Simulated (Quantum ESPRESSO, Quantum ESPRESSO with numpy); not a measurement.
# CO2 (invented, CdI2 type): band edges, effective masses and transport, part 2 of 2

How do electrons and holes move in CO2 (invented, CdI2 type)? Find the band edges, their curvature and the transport coefficients against doping.

Quantum ESPRESSO 7.5; DFT PBEsol, scalar-relativistic, plane waves, GBRV ultrasoft pseudopotentials.

So far. Step 6 (Bands along a path): On this path the gap is indirect, 4.78 eV, with the valence top between Γ and M and the conduction bottom at M. The least direct gap is 5.22 eV. Step 9 (Curvature at the band edges): The refined gap is 4.781 eV, 8 meV under the value on the ground-state mesh, which misses an extremum.

### Step 10. Boltzmann transport at constant relaxation time

Boltzmann transport with one relaxation time: doping only moves the chemical potential, and τ drops out of the Seebeck and Hall coefficients.

This step: DFT PBEsol, scalar-relativistic, plane waves, GBRV ultrasoft pseudopotentials (Quantum ESPRESSO with numpy post-processing).

Numbers from this step:

```yaml
hole_density_of_states_mass_at_300_k: 15.2 m_e, all valleys
electron_density_of_states_mass_at_300_k: 6.34 m_e, all valleys; rough where light
gap_used: 4.781 eV
```

Rigid bands, constant relaxation time; rows that the mesh does not resolve are left out; y agrees with x. Transport, by row, the first 40 of 48 rows:

| T (K) | doping (cm^-3, + holes) | mu - E_VBM (eV) | S x (uV/K) | S z (uV/K) | sigma/tau x (1/(Ω m s)) | sigma/tau z (1/(Ω m s)) | kappa_e/tau x (W/(m K s)) | kappa_e/tau z (W/(m K s)) | S² sigma/tau x (W/(m K² s)) | S² sigma/tau z (W/(m K² s)) | R_H, B along z (cm³/C) | Lorenz number (1e-8 V²/K²) | conductivity mass (m_e) | minority/majority carriers | mean S with tau ~ 1/DOS (uV/K) |
| --- | --- | --- | --- | --- | --- | --- | --- | --- | --- | --- | --- | --- | --- | --- | --- |
| 300 | -1.00e21 | 4.832 | -123.2 | -68.8 | 4.14e19 | 1.58e17 | 2.24e14 | 7.84e11 | 6.28e11 | 7.50e8 | -0.00376 | 1.81 | 1.02 | 9.90e-82 | -119.2 |
| 300 | -3.00e20 | 4.781 | -222 | -159.3 | 1.25e19 | 6.86e16 | 6.04e13 | 2.42e11 | 6.15e11 | 1.74e9 | -0.0125 | 1.61 | 1.01 | 2.40e-80 | -213.4 |
| 300 | -1.00e20 | 4.748 | -315.5 | -252 | 4.16e18 | 2.58e16 | 1.95e13 | 8.02e10 | 4.15e11 | 1.64e9 | -0.0373 | 1.56 | 1.01 | 2.60e-79 | -304.2 |
| 300 | -3.00e19 | 4.715 | -418.8 | -355.3 | 1.25e18 | 8.08e15 | 5.77e12 | 2.40e10 | 2.19e11 | 1.02e9 | -0.124 | 1.54 | 1.01 | 3.10e-78 | -406.4 |
| 300 | -1.00e19 | 4.686 | -513.3 | -449.9 | 4.17e17 | 2.73e15 | 1.92e12 | 7.98e9 | 1.10e11 | 5.52e8 | -0.372 | 1.53 | 1.01 | 2.90e-77 | -500.6 |
| 300 | -3.00e18 | 4.654 | -617.1 | -553.6 | 1.25e17 | 8.22e14 | 5.75e11 | 2.39e9 | 4.76e10 | 2.52e8 | -1.24 | 1.53 | 1.01 | 3.20e-76 | -604.2 |
| 300 | -1.00e18 | 4.626 | -711.7 | -648.2 | 4.17e16 | 2.74e14 | 1.92e11 | 7.98e8 | 2.11e10 | 1.15e8 | -3.72 | 1.53 | 1.01 | 2.90e-75 | -698.8 |
| 300 | -1.00e17 | 4.566 | -910.1 | -846.6 | 4.17e15 | 2.75e13 | 1.91e10 | 79700000 | 3.45e9 | 19700000 | -37.2 | 1.53 | 1.01 | 2.90e-73 | -897.2 |
| 300 | 1.00e17 | 0.2484 | 1009 | 1059 | 4.05e15 | 1.53e14 | 1.89e10 | 7.02e8 | 4.12e9 | 1.71e8 | 34.7 | 1.55 | 1.02 | 2.90e-73 | 974.6 |
| 300 | 1.00e18 | 0.1888 | 810.8 | 860.8 | 4.05e16 | 1.53e15 | 1.89e11 | 7.02e9 | 2.66e10 | 1.13e9 | 3.47 | 1.55 | 1.02 | 2.90e-75 | 776.1 |
| 300 | 3.00e18 | 0.1604 | 716.2 | 766.1 | 1.22e17 | 4.59e15 | 5.66e11 | 2.11e10 | 6.23e10 | 2.69e9 | 1.16 | 1.55 | 1.02 | 3.20e-76 | 681.5 |
| 300 | 1.00e19 | 0.1292 | 612.4 | 662.3 | 4.05e17 | 1.53e16 | 1.89e12 | 7.03e10 | 1.52e11 | 6.71e9 | 0.347 | 1.55 | 1.02 | 2.90e-77 | 577.8 |
| 300 | 3.00e19 | 0.1007 | 517.9 | 567.5 | 1.21e18 | 4.60e16 | 5.67e12 | 2.11e11 | 3.25e11 | 1.48e10 | 0.116 | 1.56 | 1.03 | 3.20e-78 | 483.2 |
| 300 | 1.00e20 | 0.0691 | 414.5 | 463.3 | 4.03e18 | 1.54e17 | 1.89e13 | 7.09e11 | 6.93e11 | 3.31e10 | 0.0347 | 1.56 | 1.03 | 2.80e-79 | 379.9 |
| 300 | 3.00e20 | 0.0393 | 320.9 | 367.5 | 1.20e19 | 4.71e17 | 5.70e13 | 2.17e12 | 1.24e12 | 6.36e10 | 0.0116 | 1.58 | 1.04 | 3.00e-80 | 286.4 |
| 300 | 1.00e21 | 0.0032 | 220.8 | 260.5 | 3.90e19 | 1.66e18 | 1.92e14 | 7.73e12 | 1.90e12 | 1.12e11 | 0.00355 | 1.64 | 1.06 | 2.20e-81 | 186.9 |
| 600 | -1.00e21 | 4.809 | -180.4 | -125.5 | 4.07e19 | 1.23e17 | 4.00e14 | 1.00e12 | 1.33e12 | 1.94e9 | -0.00377 | 1.64 | 1.04 | 1.60e-40 | -175.8 |
| 600 | -3.00e20 | 4.729 | -282.8 | -223.5 | 1.23e19 | 4.48e16 | 1.13e14 | 3.02e11 | 9.83e11 | 2.24e9 | -0.0125 | 1.53 | 1.03 | 2.50e-39 | -277.1 |
| 600 | -1.00e20 | 4.668 | -377.3 | -317 | 4.10e18 | 1.58e16 | 3.68e13 | 1.00e11 | 5.84e11 | 1.59e9 | -0.0376 | 1.49 | 1.03 | 2.40e-38 | -371 |
| 600 | -3.00e19 | 4.604 | -480.9 | -420.3 | 1.23e18 | 4.86e15 | 1.10e13 | 3.01e10 | 2.85e11 | 8.58e8 | -0.125 | 1.48 | 1.03 | 2.80e-37 | -474.5 |
| 600 | -1.00e19 | 4.546 | -575.6 | -514.9 | 4.10e17 | 1.63e15 | 3.65e12 | 1.00e10 | 1.36e11 | 4.32e8 | -0.376 | 1.48 | 1.03 | 2.50e-36 | -569.1 |
| 600 | -3.00e18 | 4.484 | -679.3 | -618.6 | 1.23e17 | 4.90e14 | 1.09e12 | 3.01e9 | 5.68e10 | 1.87e8 | -1.25 | 1.48 | 1.03 | 2.80e-35 | -672.8 |
| 600 | -1.00e18 | 4.427 | -774 | -713.3 | 4.10e16 | 1.63e14 | 3.64e11 | 1.00e9 | 2.46e10 | 83100000 | -3.76 | 1.48 | 1.03 | 2.50e-34 | -767.5 |
| 600 | -1.00e17 | 4.308 | -972.4 | -911.7 | 4.10e15 | 1.63e13 | 3.64e10 | 1.00e8 | 3.88e9 | 13600000 | -37.6 | 1.48 | 1.03 | 2.50e-32 | -965.9 |
| 600 | 1.00e17 | 0.5467 | 1085 | 1108 | 3.25e15 | 1.62e14 | 2.49e10 | 1.23e9 | 3.82e9 | 1.99e8 | 39.6 | 1.28 | 1.27 | 2.50e-32 | 1048 |
| 600 | 1.00e18 | 0.4277 | 886.4 | 909.1 | 3.25e16 | 1.62e15 | 2.49e11 | 1.23e10 | 2.55e10 | 1.34e9 | 3.96 | 1.28 | 1.27 | 2.50e-34 | 849.4 |
| 600 | 3.00e18 | 0.3709 | 791.7 | 814.4 | 9.74e16 | 4.86e15 | 7.47e11 | 3.69e10 | 6.10e10 | 3.22e9 | 1.32 | 1.28 | 1.27 | 2.80e-35 | 754.8 |
| 600 | 1.00e19 | 0.3086 | 688 | 710.7 | 3.25e17 | 1.62e16 | 2.49e12 | 1.23e11 | 1.54e11 | 8.18e9 | 0.396 | 1.28 | 1.27 | 2.50e-36 | 651 |
| 600 | 3.00e19 | 0.2517 | 593.3 | 616 | 9.73e17 | 4.86e16 | 7.47e12 | 3.69e11 | 3.43e11 | 1.84e10 | 0.132 | 1.28 | 1.27 | 2.80e-37 | 556.4 |
| 600 | 1.00e20 | 0.1891 | 489.7 | 512.1 | 3.24e18 | 1.62e17 | 2.49e13 | 1.23e12 | 7.77e11 | 4.25e10 | 0.0396 | 1.28 | 1.27 | 2.50e-38 | 452.8 |
| 600 | 3.00e20 | 0.1313 | 395.4 | 417.3 | 9.67e18 | 4.86e17 | 7.46e13 | 3.71e12 | 1.51e12 | 8.47e10 | 0.0132 | 1.29 | 1.28 | 2.70e-39 | 358.5 |
| 600 | 1.00e21 | 0.0655 | 292.8 | 313 | 3.17e19 | 1.62e18 | 2.48e14 | 1.25e13 | 2.72e12 | 1.59e11 | 0.00401 | 1.3 | 1.3 | 2.30e-40 | 256.1 |
| 900 | -1.00e21 | 4.774 | -215 | -161.4 | 4.01e19 | 1.02e17 | 5.65e14 | 1.14e12 | 1.85e12 | 2.65e9 | -0.00377 | 1.56 | 1.05 | 1.30e-26 | -209.9 |
| 900 | -3.00e20 | 4.664 | -318.1 | -261.8 | 1.21e19 | 3.45e16 | 1.62e14 | 3.42e11 | 1.22e12 | 2.37e9 | -0.0126 | 1.49 | 1.05 | 1.80e-25 | -312.6 |
| 900 | -1.00e20 | 4.574 | -412.7 | -355.7 | 4.04e18 | 1.20e16 | 5.34e13 | 1.14e11 | 6.88e11 | 1.51e9 | -0.0377 | 1.47 | 1.04 | 1.70e-24 | -407 |
| 900 | -3.00e19 | 4.479 | -516.4 | -459.1 | 1.21e18 | 3.64e15 | 1.59e13 | 3.41e10 | 3.23e11 | 7.66e8 | -0.126 | 1.46 | 1.04 | 2.00e-23 | -510.7 |
| 900 | -1.00e19 | 4.393 | -611 | -553.7 | 4.04e17 | 1.22e15 | 5.31e12 | 1.14e10 | 1.51e11 | 3.73e8 | -0.377 | 1.46 | 1.04 | 1.80e-22 | -605.3 |
| 900 | -3.00e18 | 4.3 | -714.8 | -657.5 | 1.21e17 | 3.66e14 | 1.59e12 | 3.41e9 | 6.20e10 | 1.58e8 | -1.26 | 1.46 | 1.04 | 2.00e-21 | -709.1 |
| 900 | -1.00e18 | 4.214 | -809.5 | -752.1 | 4.04e16 | 1.22e14 | 5.30e11 | 1.14e9 | 2.65e10 | 68900000 | -3.77 | 1.46 | 1.04 | 1.80e-20 | -803.7 |
| 900 | -1.00e17 | 4.036 | -1008 | -950.5 | 4.04e15 | 1.22e13 | 5.30e10 | 1.14e8 | 4.11e9 | 11000000 | -37.7 | 1.46 | 1.04 | 1.80e-18 | -1002 |

Mean of the diagonal. Seebeck coefficient against p-type doping:

| p-type doping (cm^-3) | 300 K (μV/K) | 600 K (μV/K) | 900 K (μV/K) |
| --- | --- | --- | --- |
| 1.0e17 | 1026 | 1092 | 1127 |
| 1.0e18 | 828 | 894 | 928 |
| 3.0e18 | 733 | 799 | 834 |
| 1.0e19 | 629 | 696 | 730 |
| 3.0e19 | 534 | 601 | 635 |
| 1.0e20 | 431 | 497 | 532 |
| 3.0e20 | 336 | 403 | 437 |
| 1.0e21 | 234 | 300 | 333 |

The density of states has structure finer than the step of the table below, so its rows give means over 0.25 eV, whole bins alone (the curve runs from -1.5 to 6.26 eV). Peaks (eV: height): -0.660: 3.36, -0.340: 5.43.

Table of density of states by energy, zero at the valence-band maximum; means over each step:

| energy (eV) | density of states (states/eV/cell) |
| --- | --- |
| -1.25 | 1.91 |
| -1.00 | 2.02 |
| -0.75 | 2.54 |
| -0.50 | 2.79 |
| -0.25 | 4.51 |
| 0.00 | 1.06 |
| 0.25 | 0 |
| 0.50 | 0 |
| 0.75 | 0 |
| 1.00 | 0 |
| 1.25 | 0 |
| 1.50 | 0 |
| 1.75 | 0 |
| 2.00 | 0 |
| 2.25 | 0 |
| 2.50 | 0 |
| 2.75 | 0 |
| 3.00 | 0 |
| 3.25 | 0 |
| 3.50 | 0 |
| 3.75 | 0 |
| 4.00 | 0 |
| 4.25 | 0 |
| 4.50 | 0 |
| 4.75 | 0.176 |
| 5.00 | 0.547 |
| 5.25 | 0.581 |
| 5.50 | 0.635 |
| 5.75 | 0.704 |
| 6.00 | 0.796 |

Settings: bands on 18×18×8 points, 1505 star functions (5 a point), sums on 99×99×42; no shift of the gap.

The thermal density-of-states mass of electrons, 6.3 mₑ, differs from 7.3 mₑ from the curvature and the valley count: the parabola holds only over less than kT, as along a flat, narrow band, or the sum near the edge is coarse.

### Step 11. Outcome

| Property | Result |
| --- | --- |
| gap | 4.781 eV, indirect |
| valence-band maximum | k = (0, 0.19, -0.11) |
| conduction-band minimum | M |
| electron masses (mₑ) | 0.408, 1.87, 56.1 |
| electron valleys | 3 |
| hole valleys | 6 |
| hole masses along [100], from the top branch down (mₑ) | 0.301 |
| hole masses along [001], from the top branch down (mₑ) |  |
| Seebeck coefficient at 300 K, n-type 1e19 cm⁻³ (x, y, z) | -513, -513, -450 µV/K |
| Seebeck coefficient at 300 K, p-type 1e19 cm⁻³ (x, y, z) | 612, 612, 662 µV/K |

What this shows: CO2 (invented, CdI2 type) has an indirect gap of 4.78 eV at this level, from k = (0, 0.19, -0.11) to M, with conductivity masses of 1.00 mₑ (from the curvature) for electrons and 1.0 mₑ (thermal average) for holes. The conduction valley is strongly anisotropic: its heaviest mass is 138 times its lightest. At 1e20 cm⁻³ and 300 K the power factor over τ is larger for holes, by a factor of 1.7; equal relaxation times are assumed, which favours heavy bands. Between 1e17 and 1e18 cm⁻³ the Seebeck coefficient of holes falls by 198 µV/K, the (k/e) ln 10 = 198 µV/K a decade of a non-degenerate gas. At 300 K and 1e18 cm⁻³ the holes give a Lorenz number of 1.55e-8 V²/K², against 1.86e-8 for one parabolic band: bands that are flat along one direction or narrow against kT pull it down (1.49e-8 in two dimensions). At 300 K and 1e18 cm⁻³ the electrons give a Lorenz number of 1.53e-8 V²/K², against 1.86e-8 for one parabolic band: bands that are flat along one direction or narrow against kT pull it down (1.49e-8 in two dimensions). Semilocal functionals usually give gaps that are too small, and light masses that are too light along with them. The structure was built on a prototype and is not known to exist; its stability against other structures was not tested. A zone-centre mode is imaginary: this structure is unstable and would distort.

Measured cost of this study's runs, whether or not they are used above (Quantum ESPRESSO's pw.x, PBEsol, CO2, 3 atoms, cutoff 45 Ry), all on 4 MPI ranks of Arm Neoverse V2, shared host:

| run | k-mesh | dense mesh | runs | wall time |
| --- | --- | --- | --- | --- |
| SCF | 9×9×4 | – | 1 | 1.9 s |
| cell relaxation | 12×12×4 | – | 1 | 23 s |
| SCF | 12×12×4 | – | 1 | 3.2 s |
| states at fixed density | 18×18×8 | 18×18×8 | 1 | 5.1 s |
| bands at fixed density | – | – | 4 | 1.5 to 3.5 s each |

Each time is that of one step. Some steps read the files of earlier runs, which need not all be listed here.

[Launcher and loader lines and one remark on files are left out of these logs.]

[Logs are printed without paths, hosts, clocks, repeated set-up lines and the standing remarks that a program may print on its own settings, such as how far it seeks lower states.]

[Hosts, paths, dates, database ids (printed as entryN), source tags and the programs' standing remarks are cut or masked in the printed files.]
